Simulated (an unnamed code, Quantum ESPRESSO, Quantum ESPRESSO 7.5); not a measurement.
# 2H-TiCl2, 1 layer against a metal electrode

How does the Fermi level of 2H-TiCl2, 1 layer move as charge is added against a counter-electrode?

Program: Quantum ESPRESSO 7.5. Level of theory: plane-wave DFT, PBE, GBRV ultrasoft pseudopotentials (geometry by the unnamed code with PAW datasets; geometry under PBE). Results are calculated unless marked as measured.

**1. The starting structure**

The cell holds 3 atoms: 2 Cl and 1 Ti. Its edges and angles: a = 3.377 Å, b = 3.377 Å, c = 19.319 Å, α = 90.0°, β = 90.0°, γ = 120.0°. It derives from TiCl2. Vacuum lies along c.

This sheet is a model structure: its symmetry is held, and its stability is not tested here.

This run has no spin polarisation, although Ti can carry a moment. A spin-polarised state was not tried and may lie lower.

**2. Relaxation with the unnamed code**

A relaxation in the unnamed code fixes the structure of this slab for the runs on it.

File input.yaml:

```yaml
crystal:
  lattice:
    - [3.37656, 0.0, 0.0]
    - [-1.68828, 2.9241867374, 0.0]
    - [0.0, 0.0, 19.3185624531]
  atoms:
    - { symbol: Cl, position: [0.3333333333, 0.6666666667, 0.4141094877] }
    - { symbol: Ti, position: [0.0, 0.0, 0.5] }
    - { symbol: Cl, position: [0.3333333333, 0.6666666667, 0.5858905123] }
kpoints:
  mp_grid: { grid: [12, 12, 1] }
hamiltonian:
  xc: pbe
scf:
  occupations: { method: fermi_dirac, width: 0.05 }
  convergence: { dr2_threshold: 1.0e-08 }
efield:
  axis: 3
  dipole_correction: true
  ramp_position: 0.97
  ramp_width: 0.04
relax:
  f_tol: 0.01
  cell: { fix: [c, alpha, beta] }
output:
  write_potential: true
  write_density: true
  volumetric_format: npy
```

Run with:

```sh
$ dft run input.yaml --threads 4 --pin off --max-ram 8192MiB --backend cpu --events-out ev --progress --plain --runs-dir out
```

Numbers of over 12 decimals in the logs are rounded to 6 here.

Log:

```text
Warning: relax.cell: scf.convergence.dr2_threshold = 1e-8 eV is looser than the 3e-10 eV advised for a relaxation that steers and ends on the stress (1e-10 eV for each atom of the cell: 3). What an SCF threshold leaves in a stress goes as its square root, and in the free energy as the threshold itself, and one threshold admits the most on a small cell: [figures from the program's tests cut] Set scf.convergence.dr2_threshold to 3e-10 eV or tighter. The threshold is an SCF's pass mark: one that does not reach it within its budget of iterations ends unconverged, or closes short of it on a stop that the run arms, and scf.convergence.dr2_threshold's page says what that costs each kind of run
Engine: dft, aarch64-unknown-linux-gnu
Pseudopotentials: kind: paw
Pseudopotential: Cl, paw, valence charge 7, recommended cutoff 420 eV (normal), Cl.paw
Pseudopotential: Ti, paw, valence charge 12, recommended cutoff 420 eV (normal), Ti.paw
Functional definition: PBE
  parameter kappa = 0.804
  parameter beta = 0.066725
  exchange = pbe_x(kappa = kappa, mu = beta*pi^2/3)
  correlation = pbe_c(beta = beta)
Crystal: 3 atoms, lattice volume = 190.746 Å³
Basis set: ecut = 420 eV, 3761 PW (Γ), exchange–correlation on 48×48×270 points (8 copies of the dense FFT grid, shifted against one another)
Bands: 17, of which v1, the nominal top of the filled ones, is band 13 counted from 1 (12 counted from 0)
Symmetry: 6 space group operations
k-points: 19 of 144 (time reversal used)
Non-local potential: Cl, projectors of the file, l = 0: 2, l = 1: 2, l = 2: 2
Non-local potential: Ti, projectors of the file, l = 0: 3, l = 1: 2, l = 2: 3, l = 3: 1
PAW form: soft (Blöchl's): semilocal exchange-correlation on the pseudo side does not see the compensation charge
PAW one-centre angular grid: Cl, 110 points (default); XC on 64 Gauss nodes
PAW one-centre angular grid: Ti, 590 points (default); XC on 64 Gauss nodes
Initial density: superposition of atomic densities (neutral atoms: chi_scale 0, normalization atom), corrected by the library's trained network
Initial wavefunctions: pseudopotential atomic-orbital guess
Functional: x = pbe(κ = 0.804, μ = 0.219515), c = pbe(β = 0.066725)
SCF iter   1: F=—  HF=-4663.092888 eV  |F-HF|=—  |Δ(HF+E_count)|=         —  Δρ=2.44e-3  dr2=8.92e-3  ethr=1.77e-3  p=0.000 e·Å  D=1.82e-4 V/Å  ΔV_dip=-0.00 eV  dr2_dipole=4.11e-8  V_vac-E_F(+/−)=4.28/4.29 eV  ⟨swp⟩=8.2  Hψ=1972  notcnv=0
efield: sawtooth ramp at fractional position 0.9700 (set: `efield.ramp_position`, or a place that a band, a saddle search or an elastic batch's reference lends), width 0.0400; the density the first Hamiltonian is built on has a dipole p = 0.000 e·Å; the dipole correction subtracts the counter field D = 1.82e-4 V/Å, which shifts the + side's vacuum level by -0.00 eV against the − side's; the planar-averaged density in the ramp window peaks in size at 2.6e-5 e/Å³
preconditioner: auto → none  [insulator: Δε(μ)=0.781 eV  Ē_g=8.479 eV  σ=0.050 eV  W_gap=1.00  n_scr=12 (ndim 8)  ℏωp=11.4 eV  f_vac=0.654  D(μ)=0.00/eV (n_scr^D=0)  ε∞_Penn≈2.8]
SCF iter   2: F=—  HF=-4663.096384 eV  |F-HF|=—  |Δ(HF+E_count)|=   3.50e-3  Δρ=1.59e-3  dr2=8.23e-3  ethr=3.43e-5  p=0.000 e·Å  D=4.24e-5 V/Å  ΔV_dip=-0.00 eV  dr2_dipole=2.07e-9  V_vac-E_F(+/−)=4.12/4.12 eV  ⟨swp⟩=2.1  Hψ=656  notcnv=0
SCF iter   3: F=—  HF=-4663.096125 eV  |F-HF|=—  |Δ(HF+E_count)|=   2.59e-4  Δρ=1.08e-3  dr2=3.04e-3  ethr=3.17e-5  p=0.000 e·Å  D=6.59e-5 V/Å  ΔV_dip=-0.00 eV  dr2_dipole=1.34e-8  V_vac-E_F(+/−)=4.26/4.26 eV  ⟨swp⟩=2.0  Hψ=532  notcnv=0
SCF iter   4: F=—  HF=-4663.096242 eV  |F-HF|=—  |Δ(HF+E_count)|=   1.17e-4  Δρ=4.96e-4  dr2=4.60e-4  ethr=1.17e-5  p=0.000 e·Å  D=2.41e-5 V/Å  ΔV_dip=-0.00 eV  dr2_dipole=1.01e-10  V_vac-E_F(+/−)=4.22/4.22 eV  ⟨swp⟩=2.0  Hψ=342  notcnv=0
SCF iter   5: F=—  HF=-4663.096430 eV  |F-HF|=—  |Δ(HF+E_count)|=   1.88e-4  Δρ=1.32e-4  dr2=2.05e-5  ethr=1.77e-6  p=0.000 e·Å  D=3.30e-5 V/Å  ΔV_dip=-0.00 eV  dr2_dipole=1.72e-8  V_vac-E_F(+/−)=4.19/4.19 eV  ⟨swp⟩=2.0  Hψ=452  notcnv=0
SCF iter   6: F=—  HF=-4663.096481 eV  |F-HF|=—  |Δ(HF+E_count)|=   5.10e-5  Δρ=2.73e-5  dr2=8.19e-7  ethr=7.89e-8  p=-0.000 e·Å  D=-4.39e-5 V/Å  ΔV_dip=0.00 eV  dr2_dipole=3.67e-8  V_vac-E_F(+/−)=4.19/4.19 eV  ⟨swp⟩=2.3  Hψ=511  notcnv=0
SCF iter   7: F=—  HF=-4663.096446 eV  |F-HF|=—  |Δ(HF+E_count)|=   3.54e-5  Δρ=1.37e-5  dr2=2.02e-6  ethr=3.15e-9  p=0.000 e·Å  D=1.73e-4 V/Å  ΔV_dip=-0.00 eV  dr2_dipole=5.91e-7  V_vac-E_F(+/−)=4.19/4.19 eV  ⟨swp⟩=2.5  Hψ=592  notcnv=0
SCF iter   8: F=—  HF=-4663.096445 eV  |F-HF|=—  |Δ(HF+E_count)|=   3.59e-7  Δρ=3.48e-6  dr2=1.87e-8  ethr=3.15e-9  p=0.000 e·Å  D=4.11e-6 V/Å  ΔV_dip=-0.00 eV  dr2_dipole=4.06e-10  V_vac-E_F(+/−)=4.19/4.19 eV  ⟨swp⟩=2.0  Hψ=430  notcnv=0
SCF iter   9: F=-4663.096445 eV  HF=-4663.096445 eV  |F-HF|=7.06e-9  |Δ(HF+E_count)|=   7.42e-9  Δρ=8.12e-7  dr2=8.91e-10  ethr=3.85e-11  p=-0.000 e·Å  D=-5.64e-7 V/Å  ΔV_dip=0.00 eV  dr2_dipole=7.08e-12  V_vac-E_F(+/−)=4.19/4.19 eV  ⟨swp⟩=9.2  Hψ=2126  notcnv=0
SCF 1 converged in 9 iterations: F = -4663.096445 eV  dr2 = 8.91e-10
  greatest PAW one-centre occupation: 0.999 electrons in one spin orbital (limit 2), on the Ti atom at site 1 (counted from 0), in its partial waves of l = 0
relax step   1: F+E_penalty+E_count = -4663.09644516 eV  Δ(F+E_penalty+E_count) = +0.000e0 eV  max|allowed force component| = 8.830e-1 eV/Å  Δτ_max = 0.0000 Å  P = -2.128 GPa  Ω = 190.746 Å³  fix = [c, alpha, beta]  reactions: c -2.461 GPa  (9 SCF iters, accepted)
Crystal: 3 atoms, lattice volume = 184.253 Å³
Basis set: ecut = 420 eV, 3653 PW (Γ), exchange–correlation on 48×48×270 points (8 copies of the dense FFT grid, shifted against one another)
Initial density: handed on by an earlier stage of this run
Initial wavefunctions: those handed on with the density
iter 1 solved again at ethr=7.23e-4 eV; its pass at ethr=3.10e-3 eV (dr2=1.88e-1 eV) is discarded
SCF iter   1: F=—  HF=-4663.266702 eV  |F-HF|=—  |Δ(HF+E_count)|=         —  Δρ=6.12e-3  dr2=1.92e-1  ethr=7.23e-4  p=-0.000 e·Å  D=-1.61e-6 V/Å  ΔV_dip=0.00 eV  dr2_dipole=2.07e-11  V_vac-E_F(+/−)=4.26/4.26 eV  ⟨swp⟩=1.5  Hψ=2269  notcnv=0
[...]
SCF iter   6: F=—  HF=-4663.241706 eV  |F-HF|=—  |Δ(HF+E_count)|=   6.44e-7  Δρ=1.14e-5  dr2=3.86e-7  ethr=4.30e-8  p=0.000 e·Å  D=1.21e-5 V/Å  ΔV_dip=-0.00 eV  dr2_dipole=3.50e-9  V_vac-E_F(+/−)=3.84/3.84 eV  ⟨swp⟩=2.6  Hψ=506  notcnv=0
SCF iter   7: F=—  HF=-4663.241674 eV  |F-HF|=—  |Δ(HF+E_count)|=   3.22e-5  Δρ=3.08e-6  dr2=1.01e-7  ethr=1.48e-9  p=-0.000 e·Å  D=-3.89e-5 V/Å  ΔV_dip=0.00 eV  dr2_dipole=2.78e-8  V_vac-E_F(+/−)=3.84/3.84 eV  ⟨swp⟩=2.1  Hψ=487  notcnv=0
SCF iter   8: F=—  HF=-4663.241674 eV  |F-HF|=—  |Δ(HF+E_count)|=   1.72e-8  Δρ=1.31e-6  dr2=1.23e-8  ethr=3.88e-10  p=0.000 e·Å  D=1.14e-5 V/Å  ΔV_dip=-0.00 eV  dr2_dipole=3.28e-9  V_vac-E_F(+/−)=3.84/3.84 eV  ⟨swp⟩=2.0  Hψ=431  notcnv=0
SCF iter   9: F=-4663.241674 eV  HF=-4663.241674 eV  |F-HF|=4.76e-10  |Δ(HF+E_count)|=   2.27e-9  Δρ=3.70e-7  dr2=5.17e-10  ethr=3.85e-11  p=0.000 e·Å  D=1.28e-6 V/Å  ΔV_dip=-0.00 eV  dr2_dipole=1.30e-10  V_vac-E_F(+/−)=3.84/3.84 eV  ⟨swp⟩=8.9  Hψ=2030  notcnv=0
SCF 3 converged in 9 iterations: F = -4663.241674 eV  dr2 = 5.17e-10
relax step   3: F+E_penalty+E_count = -4663.24167431 eV  Δ(F+E_penalty+E_count) = -1.169e-2 eV  max|allowed force component| = 2.177e-2 eV/Å  Δτ_max = 0.0324 Å  P = +0.050 GPa  Ω = 178.837 Å³  energy of the carried Pulay correction = +1.569e-4 eV  fix = [c, alpha, beta]  reactions: c -0.063 GPa  (9 SCF iters, accepted)
[...]
relax step   4: F+E_penalty+E_count = -4663.24203838 eV  Δ(F+E_penalty+E_count) = -3.641e-4 eV  max|allowed force component| = 2.766e-3 eV/Å  Δτ_max = 0.0042 Å  P = -0.009 GPa  Ω = 179.732 Å³  energy of the carried Pulay correction = +1.448e-4 eV  fix = [c, alpha, beta]  reactions: c -0.009 GPa  (7 SCF iters, accepted)
Initial wavefunctions: pseudopotential atomic-orbital guess (no wavefunctions were taken with the density)
iter 1 solved again at ethr=1.03e-6 eV; its pass at ethr=3.10e-3 eV (dr2=2.68e-4 eV) is discarded
SCF iter   1: F=—  HF=-4663.241867 eV  |F-HF|=—  |Δ(HF+E_count)|=         —  Δρ=2.36e-5  dr2=1.26e-7  ethr=1.03e-6  p=-0.000 e·Å  D=-1.51e-6 V/Å  ΔV_dip=0.00 eV  dr2_dipole=2.56e-12  V_vac-E_F(+/−)=3.85/3.85 eV  ⟨swp⟩=3.4  Hψ=3011  notcnv=0
efield: sawtooth ramp at fractional position 0.9700 (set: `efield.ramp_position`, or a place that a band, a saddle search or an elastic batch's reference lends), width 0.0400; the density the first Hamiltonian is built on has a dipole p = -0.000 e·Å; the dipole correction subtracts the counter field D = -1.51e-6 V/Å, which shifts the + side's vacuum level by +0.00 eV against the − side's; the planar-averaged density in the ramp window peaks in size at 1.6e-6 e/Å³
eigensolver tolerance schedule: the retry pair's looser diagonalisation over-reported the residual by 2130.87 of it (diagonalisation noise at 2.42 of the residual, at the tolerance the schedule requests for it); recorded, not acted on — ethr = c·dr2/N_el stays at c = 1.0e-1
preconditioner: auto → none  [insulator: Δε(μ)=0.937 eV  Ē_g=9.091 eV  σ=0.050 eV  W_gap=1.00  n_scr=12 (ndim 8)  ℏωp=11.8 eV  f_vac=0.663  D(μ)=0.00/eV (n_scr^D=0)  ε∞_Penn≈2.7]
SCF iter   2: F=—  HF=-4663.241850 eV  |F-HF|=—  |Δ(HF+E_count)|=   1.78e-5  Δρ=1.16e-5  dr2=3.26e-8  ethr=4.83e-10  p=-0.000 e·Å  D=-2.65e-6 V/Å  ΔV_dip=0.00 eV  dr2_dipole=3.59e-12  V_vac-E_F(+/−)=3.85/3.85 eV  ⟨swp⟩=3.5  Hψ=748  notcnv=0
SCF iter   3: F=—  HF=-4663.241850 eV  |F-HF|=—  |Δ(HF+E_count)|=   5.66e-8  Δρ=3.73e-6  dr2=5.18e-8  ethr=3.85e-11  p=0.000 e·Å  D=6.54e-7 V/Å  ΔV_dip=-0.00 eV  dr2_dipole=5.45e-11  V_vac-E_F(+/−)=3.85/3.85 eV  ⟨swp⟩=10.8  Hψ=2440  notcnv=0
SCF iter   4: F=-4663.241850 eV  HF=-4663.241850 eV  |F-HF|=1.38e-9  |Δ(HF+E_count)|=   8.82e-9  Δρ=1.47e-6  dr2=2.51e-9  ethr=3.85e-11  p=-0.000 e·Å  D=-1.93e-6 V/Å  ΔV_dip=0.00 eV  dr2_dipole=3.62e-12  V_vac-E_F(+/−)=3.85/3.85 eV  ⟨swp⟩=7.0  Hψ=2189  notcnv=0
SCF 5 converged in 4 iterations: F = -4663.241850 eV  dr2 = 2.51e-9
relax step   5: F+E_penalty+E_count = -4663.24184975 eV  Δ(F+E_penalty+E_count) = +1.886e-4 eV  max|allowed force component| = 2.619e-3 eV/Å  Δτ_max = 0.0000 Å  P = -0.007 GPa  Ω = 179.732 Å³  fix = [c, alpha, beta]  reactions: c -0.007 GPa  stress off target by 6.82e-3 GPa on what of the cell is left free  SCF on the basis re-selected at this cell (its energy is not comparable with the rows above)  (4 SCF iters)
basis re-selected at this cell: Δ(F+E_penalty+E_count) = +1.886e-4 eV, ΔP = +0.002 GPa vs the last step (what re-selecting the basis moved, of the pressure what is left beyond the Pulay correction that the steps carried, after the strain that the cell walked since its last selection, with what the two solves' SCF thresholds leave and, on support functions, any second-order correction that the steps lacked; it is no m [...]
WARN: The output density's exchange-correlation potential varies sharply where the density is thin. Do not read a vacuum level from v_tot or v_xc, or from such a field of the output density. On a cell that repeats whose density bears no net charge and no dipole along the vacuum's axis use v_es (v_loc + v_h of the components); under efield.dipole_correction with no amplitude use v_es + v_field, which holds any externa [...]
SCF converged after 4 iterations
Free energy (F): -4663.241850 eV
Harris-Foulkes:  -4663.241850 eV  (|F-HF|=1.38e-9)
Internal energy: -4663.241840 eV  (E = F + TS)
E sigma→0 (E₀):  -4663.241845 eV
Entropy (-TS):   -0.000009 eV (-0.003 meV/atom)
Fermi energy:    0.356438 eV
Dipole field:    D = 0.000001 V/Å  (p = 0.000001 e·Å, saw-weighted, corrected)
Work function:   Φ+ = 3.8459 eV   Φ− = 3.8459 eV
Levels:          The Fermi level and band energies are counted from a zero that moves with the ramp; work functions are not
--- Per-component energies (eV) ---
  E_band       = -453.211637
  E_kinetic    = 596.317829
  E_local      = -14005.351039  (includes V_loc(G=0)·N_el)
  E_nonlocal   = 65.823502
  E_hartree    = 6710.891437
  E_xc         = -312.404831
  E_vxc        = -367.062804  (∫ρ·V_xc dr)
  E_paw        = -2366.359108  (= ΣΔE_a)
  E_vpaw       = -164.725985  (= ΣTr[D̂ρ^β])
  E_aug_tail   = 0.000298  (compensation charges beyond the density's cutoff)
  E_efield     = 0.000000  (sawtooth field / dipole correction)
  E_vefield    = -0.000004  (∫n·V_field dr)
  E_ewald      = 4647.840072
  E_smearing   = -0.000009  (= −TS)
  E_closure    = 0.000000  (closes the sum)
  Σ components = -4663.241850   (vs F -4663.241850, Δ=0.00e0)
--- Forces (eV/Å), atoms counted from 1 ---
  atom   1  Cl     0.00000000    -0.00000000     0.00260627
  atom   2  Ti     0.00000000     0.00000000     0.00001137
  atom   3  Cl     0.00000000    -0.00000000    -0.00261977
  max |Σ_I F_I| component: 2.13e-6 eV/Å
--- Stress (GPa, compression-positive) ---
       -0.006818       0.000000       0.000000
        0.000000      -0.006818      -0.000000
        0.000000      -0.000000      -0.007323
  P = ⅓ Tr σ = -0.0070 GPa (-0.070 kbar)
--- Band table (eV; the first three rows and the last of 19) ---
  k-point 0: bands = [... 9 lower, -4.1586, -3.7736, -3.7736, -0.2414, 0.9534, 0.9534, 1.2221, 1.2221]
  k-point 1: bands = [... 9 lower, -4.1664, -3.9750, -3.8648, -0.2710, 0.9169, 0.9750, 1.2132, 1.3078]
  k-point 2: bands = [... 9 lower, -4.3970, -4.1917, -4.0954, -0.4035, 0.9196, 1.0560, 1.2671, 1.5158]
  k-point 18: bands = [... 9 lower, -5.9682, -5.6943, -4.6116, -0.0593, 1.1504, 1.7596, 2.0157, 2.4002]
--- Relaxed structure (4 steps of the walk, 4 accepted, 1 SCFs on fresh bases) ---
  F+E_penalty+E_count = -4663.24184975 eV   max|allowed force component| = 2.619e-3 eV/Å   (the final SCF, on the basis selected at the relaxed cell)
  cell:  # Å, volume = 179.7316 Å³
    - [3.277627, 0.0, 0]
    - [-1.638813, 2.838508, 0]
    - [0, 0, 19.3185624531]
  atoms:
    - { symbol: Cl, position: [0.333333, 0.666667, 0.418077] }
    - { symbol: Ti, position: [0, -2.8783559898885975e-17, 0.500000] }
    - { symbol: Cl, position: [0.333333, 0.666667, 0.581923] }
```

It took 6.2 s on 4 threads of Arm Neoverse V2, shared host; peak memory 0.45 GiB; 23 s of CPU time.

Relaxation path:

| step | energy less that of the first step (eV) | largest force component (eV/Å) | pressure (GPa) | volume (Å³) |
| --- | --- | --- | --- | --- |
| 1 | 0.0000 | 0.8830 | -2.13 | 190.75 |
| 2 | -0.1335 | 0.1759 | -0.17 | 184.25 |
| 3 | -0.1452 | 0.0218 | 0.05 | 178.84 |
| 4 | -0.1456 | 0.0028 | -0.01 | 179.73 |
| 5* | -0.1454 | 0.0026 | -0.01 | 179.73 |

Relaxation steps marked * repeat the geometry before them on a plane-wave basis chosen anew for their cell, so energy and pressure can jump there.

| cell as run | before | after | change |
| --- | --- | --- | --- |
| a (Å) | 3.377 | 3.278 | -2.9 % |
| b (Å) | 3.377 | 3.278 | -2.9 % |

The atoms that moved most (Å, along periodic axes as changes of fractional coordinates times the final cell, across vacuum about the mean position):

| atom | dx | dy | dz | length |
| --- | --- | --- | --- | --- |
| Cl1 | 0.000 | 0.000 | 0.077 | 0.077 |
| Cl3 | 0.000 | 0.000 | -0.077 | 0.077 |

The relaxed structure:

```cif
data_structure
_symmetry_space_group_name_H-M 'P 1'
_symmetry_Int_Tables_number 1
_cell_length_a 3.2776
_cell_length_b 3.2776
_cell_length_c 19.3186
_cell_angle_alpha 90.000
_cell_angle_beta 90.000
_cell_angle_gamma 120.000
_cell_volume 179.73
loop_
_atom_site_label
_atom_site_type_symbol
_atom_site_fract_x
_atom_site_fract_y
_atom_site_fract_z
_atom_site_occupancy
Cl1 Cl 0.33333 0.66667 0.41808 1
Ti2 Ti 0.00000 0.00000 0.50000 1
Cl3 Cl 0.33333 0.66667 0.58192 1
```

Read from the output:

- free energy: -4663.2418 eV
- Fermi energy: 0.3564 eV
- gap by band count: 0.9371 eV
- symmetry operations: 6
- dipole along the normal: 7.67e-7 e·Å
- vacuum level at the upper face over a Fermi level inside the gap: 3.846 eV
- vacuum level at the lower face over a Fermi level inside the gap: 3.846 eV

(Continued in part 2 of 4.)

[Logs are printed without paths, hosts, clocks, repeated set-up lines and the standing remarks that a program may print on its own settings, such as how far it seeks lower states.]

[Hosts, paths, dates, database ids (printed as entryN), source tags and the programs' standing remarks are cut or masked in the printed files.]

[Maps of the electrostatic potential energy from the unnamed code leave out the sawtooth potential of an applied field or a dipole correction, so their vacuum need not be flat; planar profiles and work functions include it.]
